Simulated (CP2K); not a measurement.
# Core excitations of 4-carboxypyridine, part 2 of 2

Aim: the absorption lines of gas-phase 4-carboxypyridine (C K edge), atom by atom, and how they depend on functional, basis and the core-level correction.

CP2K 2026.2; core excitations of 4-carboxypyridine by linear-response TDDFT with core-valence separation.

So far. Step 2 (Relaxing the start structure): The optimisation converged. Bond lengths (Å): O1–C2 1.223, C2–O3 1.376, C2–C4 1.493, C4–C5 1.399, C4–C9 1.401, C5–C6 1.396, C6–N7 1.347, N7–C8 1.345, C8–C9 1.397, O–H 0.979, C–H 1.088 to 1.092.

## 4. GW2X correction, C K edge

Level of this step: core excitations by linear-response TDDFT with core-valence separation, all-electron GAPW, PBEh(45%), GW2X correction of the core level (CP2K).

Changed: GW2X switched on. The orbitals of the earlier run with this functional and basis are copied in, so most of the SCF is skipped.

Contents of run.inp:

```
&GLOBAL
  PROJECT mol
  RUN_TYPE ENERGY
  PRINT_LEVEL LOW
  PREFERRED_DIAG_LIBRARY SCALAPACK
&END GLOBAL
&FORCE_EVAL
  &DFT
    BASIS_SET_FILE_NAME EMSL_BASIS_SETS
    POTENTIAL_FILE_NAME POTENTIAL
    AUTO_BASIS RI_XAS MEDIUM
    CHARGE 0
    &MGRID
      CUTOFF 300
      REL_CUTOFF 50
      NGRIDS 5
    &END MGRID
    &QS
      METHOD GAPW
    &END QS
    &POISSON
      PERIODIC NONE
      PSOLVER WAVELET
    &END POISSON
    &SCF
      SCF_GUESS RESTART
      EPS_SCF 1.0E-07
      MAX_SCF 60
    &END SCF
    &XC
      &XC_FUNCTIONAL
        &HYB_GGA_XC_PBEH
          _BETA 0.45
        &END HYB_GGA_XC_PBEH
      &END XC_FUNCTIONAL
      &HF
        FRACTION 0.45
        &MEMORY
          MAX_MEMORY 4800
        &END MEMORY
      &END HF
    &END XC
    &XAS_TDP
      &DONOR_STATES
        DEFINE_EXCITED BY_INDEX
        ATOM_LIST 2 4 5 6
        STATE_TYPES 1s 1s 1s 1s
        N_SEARCH 9
        LOCALIZE
      &END DONOR_STATES
      TAMM_DANCOFF T
      N_EXCITED 30
      GRID C 150 200
      &KERNEL
        RI_REGION 3
        &XC_FUNCTIONAL
          &HYB_GGA_XC_PBEH
            _BETA 0.45
          &END HYB_GGA_XC_PBEH
        &END XC_FUNCTIONAL
        &EXACT_EXCHANGE
          FRACTION 0.45
        &END EXACT_EXCHANGE
      &END KERNEL
      &GW2X
      &END GW2X
    &END XAS_TDP
    &LOCALIZE
    &END LOCALIZE
  &END DFT
  &SUBSYS
    &CELL
      ABC 14 14 14
      PERIODIC NONE
    &END CELL
    &TOPOLOGY
      &CENTER_COORDINATES
      &END CENTER_COORDINATES
    &END TOPOLOGY
    &COORD
      O     2.624926    0.883656   -0.479143
      C     1.892699    0.004555   -0.045803
      O     2.370209   -1.163950    0.500920
      C     0.400542    0.053552   -0.036657
      C    -0.249628    1.173120   -0.567702
      C    -1.644886    1.207382   -0.546990
      N    -2.413524    0.221964   -0.043954
      C    -1.772578   -0.849245    0.457275
      C    -0.382338   -0.984016    0.484986
      H     3.345778   -1.092841    0.449740
      H     0.333954    1.994156   -0.981732
      H    -2.179813    2.068614   -0.953462
      H    -2.407111   -1.643207    0.857958
      H     0.081771   -1.873742    0.904564
    &END COORD
    &KIND O
      BASIS_SET aug-cc-pVDZ
      POTENTIAL ALL
    &END KIND
    &KIND C
      BASIS_SET aug-cc-pVDZ
      POTENTIAL ALL
    &END KIND
    &KIND N
      BASIS_SET aug-cc-pVDZ
      POTENTIAL ALL
    &END KIND
    &KIND H
      BASIS_SET aug-cc-pVDZ
      POTENTIAL ALL
    &END KIND
  &END SUBSYS
&END FORCE_EVAL
```

Launch:

```
OMP_NUM_THREADS=2 cp2k.psmp -i run.inp -o run.out
```

Numbers of over 12 decimals in the logs are rounded to 6 here.

Output:

```text
 [... SCF ...]
 Total energy:                                              -436.448089
 [...]
  # Start of calculations for donor state of type 1s for atom   4 of kind C
    The following localized MO(s) have been associated with the donor state(s)
    based on the overlap with the components of a minimal STO basis:
                                             Spin   MO index     overlap(sum)
                                                1          7          0.97635
    The next best overlap for spin 1 is 0.00000 for MO with index    1
    Mulliken population analysis retricted to the associated MO(s) yields:
                                                  Spin  MO index     charge
                                                     1         7      0.975
    - GW2X correction for donor MO with spin  1 and MO index    7:
                             iteration                convergence (eV)
                                     1                       11.363058
                                     2                        2.104045
                                     3                        0.028154
                                     4                        0.000004
      Final GW2X shift for this donor MO (eV):   5.609107
    Calculations done:
    First singlet XAS excitation energy (eV):                286.757380
    Ionization potentials for XPS (GW2X):                    292.973741
  # Start of calculations for donor state of type 1s for atom   5 of kind C
    The following localized MO(s) have been associated with the donor state(s)
    based on the overlap with the components of a minimal STO basis:
                                             Spin   MO index     overlap(sum)
                                                1          9          0.97105
    The next best overlap for spin 1 is 0.00000 for MO with index    1
    Mulliken population analysis retricted to the associated MO(s) yields:
                                                  Spin  MO index     charge
                                                     1         9      0.969
    - GW2X correction for donor MO with spin  1 and MO index    9:
                             iteration                convergence (eV)
[...]
Final GW2X shift for this donor MO (eV):   5.873465
    Calculations done:
    First singlet XAS excitation energy (eV):                286.747045
    Ionization potentials for XPS (GW2X):                    292.684872
  # Computing the RI 3-center Exchange integrals for batch    2(/   2) of 2 atoms of kind: C
  # Start of calculations for donor state of type 1s for atom   2 of kind C
    The following localized MO(s) have been associated with the donor state(s)
    based on the overlap with the components of a minimal STO basis:
                                             Spin   MO index     overlap(sum)
                                                1          4          0.99366
    The next best overlap for spin 1 is 0.00000 for MO with index    1
    Mulliken population analysis retricted to the associated MO(s) yields:
                                                  Spin  MO index     charge
                                                     1         4      0.994
    - GW2X correction for donor MO with spin  1 and MO index    4:
                             iteration                convergence (eV)
[...]
Final GW2X shift for this donor MO (eV):   6.600069
    Calculations done:
    First singlet XAS excitation energy (eV):                289.877024
    Ionization potentials for XPS (GW2X):                    297.026779
  # Start of calculations for donor state of type 1s for atom   6 of kind C
    The following localized MO(s) have been associated with the donor state(s)
    based on the overlap with the components of a minimal STO basis:
                                             Spin   MO index     overlap(sum)
                                                1          6          0.98241
    The next best overlap for spin 1 is 0.00000 for MO with index    1
    Mulliken population analysis retricted to the associated MO(s) yields:
                                                  Spin  MO index     charge
                                                     1         6      0.981
    - GW2X correction for donor MO with spin  1 and MO index    6:
                             iteration                convergence (eV)
[...]
3                        0.030296
                                     4                        0.000005
      Final GW2X shift for this donor MO (eV):   5.824513
    Calculations done:
    First singlet XAS excitation energy (eV):                287.463209
    Ionization potentials for XPS (GW2X):                    293.231314
  !===========================================================================!
  !     End of TDDFPT driven X-rays absorption spectroscopy calculations      !
  !===========================================================================!
 ENERGY| Total FORCE_EVAL ( QS ) energy [hartree]           -434.346123
```

Elapsed: 55 s, on 2 threads of Arm Neoverse V2, shared host; peak memory 3.8 GiB.

The closing ENERGY line (-434.346 Ha) differs from the SCF total energy (-436.448 Ha); it is printed after the GW2X step and isn't used here.

Against PBEh(45%) in aug-cc-pVDZ, the leading lines move by +6.60 eV (C2, to 289.88), +5.61 eV (C4, to 286.76), +5.88 eV (C5, to 286.75) and +5.82 eV (C6, to 287.46).

| atom | GW2X shift (eV) | core ionisation energy (eV) | leading line (eV) | term value (eV) |
| --- | --- | --- | --- | --- |
| C2 | 6.60 | 297.03 | 289.88 | 7.15 |
| C4 | 5.61 | 292.97 | 286.76 | 6.21 |
| C5 | 5.87 | 292.68 | 286.75 | 5.93 |
| C6 | 5.82 | 293.23 | 287.46 | 5.77 |

## 5. Another basis, C K edge

Changed: basis from aug-cc-pVDZ to aug-pc-1.

Contents of run.inp:

```
&GLOBAL
  PROJECT mol
  RUN_TYPE ENERGY
  PRINT_LEVEL LOW
  PREFERRED_DIAG_LIBRARY SCALAPACK
&END GLOBAL
&FORCE_EVAL
  &DFT
    BASIS_SET_FILE_NAME EMSL_BASIS_SETS
    POTENTIAL_FILE_NAME POTENTIAL
    AUTO_BASIS RI_XAS MEDIUM
    CHARGE 0
    &MGRID
      CUTOFF 300
      REL_CUTOFF 50
      NGRIDS 5
    &END MGRID
    &QS
      METHOD GAPW
    &END QS
    &POISSON
      PERIODIC NONE
      PSOLVER WAVELET
    &END POISSON
    &SCF
      SCF_GUESS ATOMIC
      EPS_SCF 1.0E-07
      MAX_SCF 60
    &END SCF
    &XC
      &XC_FUNCTIONAL
        &HYB_GGA_XC_PBEH
          _BETA 0.45
        &END HYB_GGA_XC_PBEH
      &END XC_FUNCTIONAL
      &HF
        FRACTION 0.45
        &MEMORY
          MAX_MEMORY 4800
        &END MEMORY
      &END HF
    &END XC
    &XAS_TDP
      &DONOR_STATES
        DEFINE_EXCITED BY_INDEX
        ATOM_LIST 2 4 5 6
        STATE_TYPES 1s 1s 1s 1s
        N_SEARCH 9
        LOCALIZE
      &END DONOR_STATES
      TAMM_DANCOFF T
      N_EXCITED 30
      GRID C 150 200
      &KERNEL
        RI_REGION 3
        &XC_FUNCTIONAL
          &HYB_GGA_XC_PBEH
            _BETA 0.45
          &END HYB_GGA_XC_PBEH
        &END XC_FUNCTIONAL
        &EXACT_EXCHANGE
          FRACTION 0.45
        &END EXACT_EXCHANGE
      &END KERNEL
    &END XAS_TDP
    &LOCALIZE
    &END LOCALIZE
  &END DFT
  &SUBSYS
    &CELL
      ABC 14 14 14
      PERIODIC NONE
    &END CELL
    &TOPOLOGY
      &CENTER_COORDINATES
      &END CENTER_COORDINATES
    &END TOPOLOGY
    &COORD
      O     2.624926    0.883656   -0.479143
      C     1.892699    0.004555   -0.045803
      O     2.370209   -1.163950    0.500920
      C     0.400542    0.053552   -0.036657
      C    -0.249628    1.173120   -0.567702
      C    -1.644886    1.207382   -0.546990
      N    -2.413524    0.221964   -0.043954
      C    -1.772578   -0.849245    0.457275
      C    -0.382338   -0.984016    0.484986
      H     3.345778   -1.092841    0.449740
      H     0.333954    1.994156   -0.981732
      H    -2.179813    2.068614   -0.953462
      H    -2.407111   -1.643207    0.857958
      H     0.081771   -1.873742    0.904564
    &END COORD
    &KIND O
      BASIS_SET aug-pc-1
      POTENTIAL ALL
    &END KIND
    &KIND C
      BASIS_SET aug-pc-1
      POTENTIAL ALL
    &END KIND
    &KIND N
      BASIS_SET aug-pc-1
      POTENTIAL ALL
    &END KIND
    &KIND H
      BASIS_SET aug-pc-1
      POTENTIAL ALL
    &END KIND
  &END SUBSYS
&END FORCE_EVAL
```

Output:

```text
 [... SCF ...]
 Total energy:                                              -436.321872
 [...]
  # Start of calculations for donor state of type 1s for atom   4 of kind C
    The following localized MO(s) have been associated with the donor state(s)
    based on the overlap with the components of a minimal STO basis:
                                             Spin   MO index     overlap(sum)
                                                1          7          0.98405
[...]
Mulliken population analysis retricted to the associated MO(s) yields:
                                                  Spin  MO index     charge
                                                     1         6      0.987
    Calculations done:
    First singlet XAS excitation energy (eV):                281.383945
  !===========================================================================!
  !     End of TDDFPT driven X-rays absorption spectroscopy calculations      !
  !===========================================================================!
 ENERGY| Total FORCE_EVAL ( QS ) energy [hartree]           -436.321872
```

It took 2.1 min on 2 threads; peak memory 3.5 GiB.

Against PBEh(45%) in aug-cc-pVDZ, the leading lines move by -0.20 eV (C2, to 283.08), -0.25 eV (C4, to 280.90), -0.20 eV (C5, to 280.67) and -0.26 eV (C6, to 281.38); the strength of C2's goes from 0.0662 to 0.0696.

| atom | energy (eV) | states | strength, one atom |
| --- | --- | --- | --- |
| C2 (bonded to C and 2 O) | 283.08 | 1 | 0.0696 |
|  | 287.73 | 1 | 0.0168 |
|  | 288.12 | 1 | 0.0035 |
|  | 289.80 | 1 | 0.0037 |
| C4 (bonded to 3 C) | 280.90 | 1 | 0.0409 |
|  | 284.85 | 1 | 0.0188 |
|  | 285.36 | 1 | 0.0033 |
|  | 286.55 | 1 | 0.0027 |
| C5 (bonded to 2 C and H) | 280.67 | 1 | 0.0490 |
|  | 282.51 | 1 | 0.0061 |
|  | 284.71 | 1 | 0.0090 |
|  | 285.48 | 1 | 0.0025 |
| C6 (bonded to C, N and H) | 281.38 | 1 | 0.0548 |
|  | 282.91 | 1 | 0.0050 |
|  | 285.22 | 1 | 0.0122 |
|  | 286.09 | 1 | 0.0029 |

## 6. The C K edge level by level

| level | exact exchange (%) | C2 (eV) | C4 (eV) | C5 (eV) | C6 (eV) |
| --- | --- | --- | --- | --- | --- |
| PBEh(45%) | 45 | 283.28 | 281.15 | 280.87 | 281.64 |
| PBEh(45%) + GW2X | 45 | 289.88 | 286.76 | 286.75 | 287.46 |

Leading lines.

## 7. Results

```json
{
  "C 1s ionisation energy, PBEh(45%) + GW2X": "C2 297.03, C4 292.97, C5 292.68 and C6 293.23 eV",
  "C K edge, leading lines, PBEh(45%) + GW2X": "C2 289.88 eV, C4 286.76 eV, C5 286.75 eV and C6 287.46 eV"
}
```

In words: At PBEh(45%) + GW2X the leading lines run from C5 (bonded to 2 C and H) to C2 (bonded to C and 2 O) over 3.13 eV. Not shown: PBE at the C K edge, which gave a spurious low root or one that runs against the share of exact exchange. Lines are vertical, at one geometry, with no vibrational structure. GW2X ionisation energies and lines can be off by 1 to 2 eV either way, and a good line position may hide errors that cancel. Atoms with the same bonds but other surroundings in this conformer are left out. These values hold no scalar relativity, about 0.1 eV for C 1s. Rydberg lines, and the discretised continuum above threshold, depend on the basis and the box.

[Banner, clock and machine lines of the logs are left out without a mark of their own.]

[Logs are printed without paths, hosts, clocks, repeated set-up lines and the standing remarks that a program may print on its own settings, such as how far it seeks lower states.]

[Hosts, paths, dates, database ids (printed as entryN), source tags and the programs' standing remarks are cut or masked in the printed files.]
